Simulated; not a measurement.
# Calculated records

```xyz
7
Lattice="1.979 1.142 5.920 -1.979 1.142 5.920 0.000 -2.285 5.920" Properties=species:S:1:pos:R:3 pbc="T T T" subject="A hypothetical structure for Be5Ge2" method="DFT, r2SCAN, plane-wave PAW, files of the set soft_1, scalar-relativistic, no spin, cell and ions relaxed at zero pressure; PAW set soft_1" program="unnamed code" settings="cutoff 500 eV, 8×8×8 k-mesh, Fermi-Dirac occupations, smearing width 0.05 eV, PAW set soft 1" cost="1 run, 18 s in all on 4 threads of AMD EPYC 9B45 (Zen 5), shared host (the runs of this entry)" space_group_relaxed="R3m" conventional_cell="a = 3.957, b = 3.957, c = 17.761 Å; α = 90.0°, β = 90.0°, γ = 120.0°" volume_per_atom="11.47 Å³ (guess 11.48)"
Ge    0.000    0.000    9.025
Ge    0.000    0.000   17.699
Be    0.000    0.000    6.705
Be    0.000    0.000   15.409
Be    0.000    0.000    2.264
Be    0.000    0.000   13.160
Be    0.000    0.000    4.468
```

[Logs are printed without paths, hosts, clocks, repeated set-up lines and the standing remarks that a program may print on its own settings, such as how far it seeks lower states.]

[Hosts, paths, dates, database ids (printed as entryN), source tags and the programs' standing remarks are cut or masked in the printed files.]
